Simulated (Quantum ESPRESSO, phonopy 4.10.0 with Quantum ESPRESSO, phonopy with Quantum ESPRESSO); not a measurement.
## MoS2, 1 layer: zone-centre modes from displaced atoms

Is this structure of MoS2, 1 layer stable at the zone centre?

Calculated with Quantum ESPRESSO 7.5; DFT PBEsol+D3, plane waves, GBRV ultrasoft pseudopotentials (first level).

Most raw output is cut from this account.

### Step 1. The starting structure

The cell holds 3 atoms: 1 Mo and 2 S. Cell: a = 3.160 Å, b = 3.160 Å, c = 18.140 Å, α = 90.0°, β = 90.0°, γ = 120.0°. Vacuum lies along c.

As a file:

```cif
data_structure
_symmetry_space_group_name_H-M 'P 1'
_symmetry_Int_Tables_number 1
_cell_length_a 3.1600
_cell_length_b 3.1600
_cell_length_c 18.1400
_cell_angle_alpha 90.000
_cell_angle_beta 90.000
_cell_angle_gamma 120.000
_cell_volume 156.87
loop_
_atom_site_label
_atom_site_type_symbol
_atom_site_fract_x
_atom_site_fract_y
_atom_site_fract_z
_atom_site_occupancy
Mo1 Mo 0.33333 0.66667 0.50000 1
S2 S 0.66667 0.33333 0.58655 1
S3 S 0.66667 0.33333 0.41345 1
```

### Step 2. The level's own cell, Quantum ESPRESSO PBEsol+D3

A level has its own equilibrium cell, which is sought here; levels that aren't relaxed below take the first one's cell. Plane waves with GBRV ultrasoft potentials: the basis doesn't move with the atoms and converges with the cutoff.

The input, relax.py:

```python
import os
import numpy as np
from ase.io import read, write
from ase.calculators.espresso import Espresso, EspressoProfile
from ase.constraints import FixSymmetry
from ase.optimize import BFGS
from ase.filters import FrechetCellFilter

def calculator(label):
    return Espresso(profile=EspressoProfile(command='mpirun -n 4 pw.x -nk 4', pseudo_dir=os.path.abspath('pseudo')), directory=label,
                    pseudopotentials={'Mo': 'Mo.upf', 'S': 'S.upf'}, kpts=(9, 9, 1),
                    input_data=dict(ecutwfc=54.0, ecutrho=324.0, occupations='smearing', smearing='gaussian', degauss=0.002, conv_thr=1e-10,
                                    mixing_beta=0.7, electron_maxstep=200, tprnfor=True, tstress=True, vdw_corr='dft-d3', dftd3_version=3))

atoms = read('POSCAR')
atoms.set_constraint(FixSymmetry(atoms, symprec=1e-3))
atoms.calc = calculator('relax')
opt = BFGS(FrechetCellFilter(atoms, mask=[1, 1, 0, 0, 0, 1]), trajectory='relax.traj')
if not opt.run(fmax=0.002, steps=80):
    raise RuntimeError('relaxation not converged')
print('cell', atoms.cell.cellpar().round(4), 'volume per atom', round(atoms.get_volume() / len(atoms), 4))
```

The input, POSCAR:

```
Mo S 
 1.0000000000000000
     1.5800000000000001   -2.7366402759588260    0.0000000000000000
     1.5800000000000001    2.7366402759588260    0.0000000000000000
     0.0000000000000000    0.0000000000000000   18.1400000000000006
 Mo  S  
   1   2
Direct
  0.3333333333333332  0.6666666666666665  0.5000000000000000
  0.6666666666666665  0.3333333333333333  0.5865490628445424
  0.6666666666666665  0.3333333333333333  0.4134509371554576
```

Launch:

```
> python relax.py
```

It took 2 min on 4 MPI ranks of Arm Neoverse V1, shared host; 7.8 min of CPU time.

The steps of the relaxation:

```tsv
step	energy less that of the first step (eV)	largest force (eV/Å)	volume (Å³)
1	0.0000	0.4019	156.87
2	-0.0090	0.2516	156.19
3	-0.0171	0.0885	154.53
4	-0.0173	0.0710	154.45
5	-0.0181	0.0031	153.70
6	-0.0181	0.0004	153.66
```

```tsv
cell as run	before	after	change
a (Å)	3.160	3.128	-1.0 %
b (Å)	3.160	3.128	-1.0 %
```

The relaxed structure:

```
CELL_PARAMETERS angstrom
1.56377 -2.70853 0.00000
1.56377 2.70853 0.00000
0.00000 0.00000 18.14000
ATOMIC_POSITIONS crystal
Mo 0.33333 0.66667 0.50000
S 0.66667 0.33333 0.58600
S 0.66667 0.33333 0.41400
```

Worked out from the results:

| Quantity | Value |
| --- | --- |
| area per atom | 2.824 Å² |

The cutoff is raised for this step, since the stress converges more slowly than the forces and a low one would shrink the cell.

### Step 3. Forces on displaced atoms, Quantum ESPRESSO PBEsol+D3 (own cell)

At the zone centre all cells move alike, so single atoms of the unit cell are moved, by 0.02 Å along the few directions that symmetry leaves unlike. In this tall cell the chosen directions point almost along c, so the in-plane shifts are only some thousandths of an Å and the in-plane and shear modes carry more noise.

The input, forces.py:

```python
import os
import numpy as np
from ase.io import read, write
from ase.calculators.espresso import Espresso, EspressoProfile
from glob import glob

def calculator(label):
    return Espresso(profile=EspressoProfile(command='mpirun -n 4 pw.x -nk 4', pseudo_dir=os.path.abspath('pseudo')), directory=label,
                    pseudopotentials={'Mo': 'Mo.upf', 'S': 'S.upf'}, kpts=(9, 9, 1),
                    input_data=dict(ecutwfc=40.0, ecutrho=240.0, occupations='smearing', smearing='gaussian', degauss=0.002, conv_thr=1e-10,
                                    mixing_beta=0.7, electron_maxstep=200, tprnfor=True, tstress=False, vdw_corr='dft-d3', dftd3_version=3))

forces = []
for name in sorted(glob('POSCAR-*')):
    atoms = read(name, format='vasp')
    atoms.calc = calculator(name.replace('POSCAR', 'disp'))
    forces.append(atoms.get_forces())
    print(name, 'energy', round(atoms.get_potential_energy(), 6), 'eV  largest force', round(float(abs(forces[-1]).max()), 5), 'eV/A', flush=True)
np.save('forces.npy', np.array(forces))
```

The input, POSCAR:

```
Mo S 
 1.0000000000000000
     1.5637713164492768   -2.7085313715090171    0.0000000000000000
     1.5637713164492772    2.7085313715090167    0.0000000000000000
     0.0000000000000000    0.0000000000000000   18.1400000000000006
 Mo  S  
   1   2
Direct
  0.3333333333333333  0.6666666666666666  0.5000000000000000
  0.6666666666666666  0.3333333333333333  0.5859987000000000
  0.6666666666666666  0.3333333333333333  0.4140013000000000
```

The input, displace.py:

```python
import phonopy
from phonopy.interface.calculator import read_crystal_structure, write_supercells_with_displacements

cell, info = read_crystal_structure('POSCAR', interface_mode='vasp')
ph = phonopy.Phonopy(cell, supercell_matrix=[1, 1, 1], primitive_matrix='P')
ph.generate_displacements(distance=0.02)
write_supercells_with_displacements('vasp', ph.supercell, ph.supercells_with_displacements)
ph.save('phonopy_disp.yaml')
print(len(ph.supercells_with_displacements), 'displaced supercells of', len(ph.supercell), 'atoms')
```

Launch:

```
> python displace.py
> python forces.py
```

Wall time 69 s (4 MPI ranks); 4.6 min of CPU time.

The largest force components lie between 0.34 and 0.63 eV/Å. The forces are taken at 40 Ry, well under the cutoff of the relaxation, so they carry a larger basis error.

### Step 4. From forces to phonons, Quantum ESPRESSO PBEsol+D3 (own cell)

Forces over shifts give the constants, symmetry fills in the rest, and the drift of the forces is removed so that the acoustic modes vanish at Γ.

The input, phonons.py:

```python
import numpy as np
import phonopy

ph = phonopy.load('phonopy_disp.yaml', produce_fc=False, is_nac=False)
f = np.load('forces.npy')
ph.forces = f - f.mean(axis=1, keepdims=True)
ph.produce_force_constants()
ph.symmetrize_force_constants()
ph.run_qpoints([[0, 0, 0]])
print('THz', np.round(ph.qpoints.frequencies[0], 3))
ph.set_irreps([0, 0, 0], degeneracy_tolerance=0.05)
ph.show_irreps()
```

Launch:

```
> python phonons.py
```

Worked out from the results:

```yaml
highest_optical_zone_centre_mode_no_lo_to_term: 476.2 cm⁻¹
lowest_optical_zone_centre_mode: 288.1 cm⁻¹
```

No LO-TO term; unit eigenvectors of the mass-weighted matrix. Modes at Γ, with each element's share of the kinetic energy:

```tsv
mode	frequency (cm⁻¹)	Mo %	S %
1	0.0	60	40
2	0.0	60	40
3	0.0	60	40
4	288.1	0	100
5	288.1	0	100
6	389.6	40	60
7	389.6	40	60
8	407.7	0	100
9	476.2	40	60
```

Displacements in mode 5 (288.1 cm⁻¹), the largest set to 1:
```
Mo1  0.00  0.00  0.00
S2  -1.00  0.12  0.00
S3   1.00 -0.12  0.00
```

Displacements in mode 9 (476.2 cm⁻¹), the largest set to 1:
```
Mo1  0.00  0.00  0.67
S2   0.00  0.00 -1.00
S3   0.00  0.00 -1.00
```

The lowest optical mode at Γ lies at 288 cm⁻¹.

### Step 5. The level's own cell, Quantum ESPRESSO LDA

A level has its own equilibrium cell, which is sought here; levels that aren't relaxed below take the first one's cell. Plane waves with JTH PAW potentials: the basis doesn't move with the atoms and converges with the cutoff.

The potential files change with the level, under the same file names as before.

This step: DFT LDA, scalar-relativistic, plane waves, JTH PAW pseudopotentials (Quantum ESPRESSO 7.5).

relax.py, as its differences from that of step 2:

```diff
@@ -11,4 +11,4 @@
                     pseudopotentials={'Mo': 'Mo.upf', 'S': 'S.upf'}, kpts=(9, 9, 1),
-                    input_data=dict(ecutwfc=54.0, ecutrho=324.0, occupations='smearing', smearing='gaussian', degauss=0.002, conv_thr=1e-10,
-                                    mixing_beta=0.7, electron_maxstep=200, tprnfor=True, tstress=True, vdw_corr='dft-d3', dftd3_version=3))
+                    input_data=dict(ecutwfc=54.0, ecutrho=270.0, occupations='smearing', smearing='gaussian', degauss=0.002, conv_thr=1e-10,
+                                    mixing_beta=0.7, electron_maxstep=200, tprnfor=True, tstress=True))
```

POSCAR is that of step 3.

Launch:

```
> python relax.py
```

Wall time 73 s (4 MPI ranks); 4.8 min of CPU time.

Step by step:

```tsv
step	energy less that of the first step (eV)	largest force (eV/Å)	volume (Å³)
1	0.0000	0.1950	153.66
2	-0.0014	0.1261	153.45
3	-0.0024	0.0080	153.04
4	-0.0024	0.0049	153.03
5	-0.0024	0.0006	153.00
6	-0.0024	0.0018	152.97
```

```tsv
cell as run	before	after	change
a (Å)	3.128	3.120	-0.2 %
b (Å)	3.128	3.120	-0.2 %
```

Final coordinates:

```cif
data_structure
_symmetry_space_group_name_H-M 'P 1'
_symmetry_Int_Tables_number 1
_cell_length_a 3.1204
_cell_length_b 3.1204
_cell_length_c 18.1400
_cell_angle_alpha 90.000
_cell_angle_beta 90.000
_cell_angle_gamma 120.000
_cell_volume 152.97
loop_
_atom_site_label
_atom_site_type_symbol
_atom_site_fract_x
_atom_site_fract_y
_atom_site_fract_z
_atom_site_occupancy
Mo1 Mo 0.33333 0.66667 0.50000 1
S2 S 0.66667 0.33333 0.58559 1
S3 S 0.66667 0.33333 0.41441 1
```

Numbers from this step:

| Item | Value |
| --- | --- |
| area per atom | 2.811 Å² |

The cutoff is raised for this step, since the stress converges more slowly than the forces and a low one would shrink the cell.

### Step 6. Displaced cells, Quantum ESPRESSO LDA (own cell)

In this tall cell the chosen directions point almost along c, so the in-plane shifts are only some thousandths of an Å and the in-plane and shear modes carry more noise.

forces.py, as its differences from that of step 3:

```diff
@@ -9,4 +9,4 @@
                     pseudopotentials={'Mo': 'Mo.upf', 'S': 'S.upf'}, kpts=(9, 9, 1),
-                    input_data=dict(ecutwfc=40.0, ecutrho=240.0, occupations='smearing', smearing='gaussian', degauss=0.002, conv_thr=1e-10,
-                                    mixing_beta=0.7, electron_maxstep=200, tprnfor=True, tstress=False, vdw_corr='dft-d3', dftd3_version=3))
+                    input_data=dict(ecutwfc=40.0, ecutrho=200.0, occupations='smearing', smearing='gaussian', degauss=0.002, conv_thr=1e-10,
+                                    mixing_beta=0.7, electron_maxstep=200, tprnfor=True, tstress=False))
```

The input, POSCAR:

```
Mo S 
 1.0000000000000000
     1.5602200256963845   -2.7023803554925574    0.0000000000000000
     1.5602200256963845    2.7023803554925574    0.0000000000000000
     0.0000000000000000    0.0000000000000000   18.1400000000000006
 Mo  S  
   1   2
Direct
  0.3333333333333333  0.6666666666666666  0.5000000000000000
  0.6666666666666666  0.3333333333333333  0.5855945000000000
  0.6666666666666666  0.3333333333333333  0.4144055000000000
```

displace.py is that of step 3.

Launch:

```
> python displace.py
> python forces.py
```

Wall time 60 s (4 MPI ranks); 4 min of CPU time.

The largest force components lie between 0.34 and 0.64 eV/Å. The forces are taken at 40 Ry, well under the cutoff of the relaxation, so they carry a larger basis error.

### Step 7. From forces to phonons, Quantum ESPRESSO LDA (own cell)

phonons.py is that of step 4.

Launch:

```
> python phonons.py
```

Worked out from the results:

```
highest optical zone-centre mode (no LO-TO term) : 478.2 cm⁻¹
lowest optical zone-centre mode                  : 290.3 cm⁻¹
```

No LO-TO term; unit eigenvectors of the mass-weighted matrix. Modes at Γ, with each element's share of the kinetic energy:

```tsv
mode	frequency (cm⁻¹)	Mo %	S %
1	0.0	60	40
2	0.0	60	40
3	0.0	60	40
4	290.3	0	100
5	290.3	0	100
6	392.9	40	60
7	392.9	40	60
8	411.8	0	100
9	478.2	40	60
```

The highest optical mode goes from 476.2 cm⁻¹ in the first level to 478.2 cm⁻¹, in a cell 0.5 % smaller.

### Step 8. The two compared: Quantum ESPRESSO PBEsol+D3 GBRV ultrasoft 40 (own cell) and Quantum ESPRESSO LDA JTH PAW 40 (own cell)

Modes are matched by rank at each shared wavevector, so modes of unlike symmetry can be paired where their order differs.

Worked out from the results:

* root-mean-square difference: 2.91 cm⁻¹
* largest difference: 4.07 cm⁻¹

Mode numbers are those of the first run; the acoustic modes at Γ are left out. Frequencies side by side, by row:

```tsv
q (reciprocal lattice)	mode	Quantum ESPRESSO PBEsol+D3 GBRV ultrasoft 40 (own cell) (cm⁻¹)	Quantum ESPRESSO LDA JTH PAW 40 (own cell) (cm⁻¹)
0 0 0	4	288.1	290.3
0 0 0	5	288.1	290.3
0 0 0	6	389.6	392.9
0 0 0	7	389.6	392.9
0 0 0	8	407.7	411.8
0 0 0	9	476.2	478.2
```

The largest difference on the solved modes is 4.1 cm⁻¹, 0.85 % of the first level's highest frequency, between 408 and 412 cm⁻¹ as paired by rank.

### Step 9. All levels side by side

Results and cost are set side by side.

Optical modes at the zone centre, no LO-TO term; the CPU times of displaced-cell rows hold their relaxation where they had one. Levels:

```tsv
level	volume (Å³/atom)	highest (cm⁻¹)	median (cm⁻¹)	lowest optical (cm⁻¹)	imaginary modes	CPU time (s)
Quantum ESPRESSO PBEsol+D3 GBRV ultrasoft 40 (own cell)	51.22	476.2	389.6	288.1	0	743.4
Quantum ESPRESSO LDA JTH PAW 40 (own cell)	50.99	478.2	392.9	290.3	0	525.6
```

The highest mode spans 476.2 to 478.2 cm⁻¹ over the rows.

### Step 10. Outcome

| Item | Value |
| --- | --- |
| space group after relaxation | P-6m2 |
| highest and lowest optical mode, Quantum ESPRESSO PBEsol+D3 GBRV ultrasoft 40 (own cell) | 476 and 288 cm⁻¹ |
| highest and lowest optical mode, Quantum ESPRESSO LDA JTH PAW 40 (own cell) | 478 and 290 cm⁻¹ |
| highest optical zone-centre mode (no LO-TO term) (first level) | 476.2 cm⁻¹ |

With Quantum ESPRESSO PBEsol+D3 the optical modes of MoS2 at the zone centre run from 288 to 476 cm⁻¹, so it is stable at Γ. Each in its own relaxed cell, Quantum ESPRESSO LDA JTH PAW 40 misses Quantum ESPRESSO PBEsol+D3 GBRV ultrasoft 40 by 0.61 % of its highest frequency (root mean square). Where modes are paired by rank, a crossing of modes can hide larger changes than these shares show. No row of the table has an imaginary mode at the zone centre; other wavevectors were not solved. These are harmonic frequencies at zero temperature: anharmonic shifts and linewidths and thermal expansion are left out. The sheet is repeated along c with vacuum between and no cut of the Coulomb interaction. The cell holds a single layer. Volumes include the vacuum, so their changes are changes of area.

[Host names and launcher messages were left out of these logs when they were recorded.]

[Logs are printed without paths, hosts, clocks, repeated set-up lines and the standing remarks that a program may print on its own settings, such as how far it seeks lower states.]

[Hosts, paths, dates, database ids (printed as entryN), source tags and the programs' standing remarks are cut or masked in the printed files.]
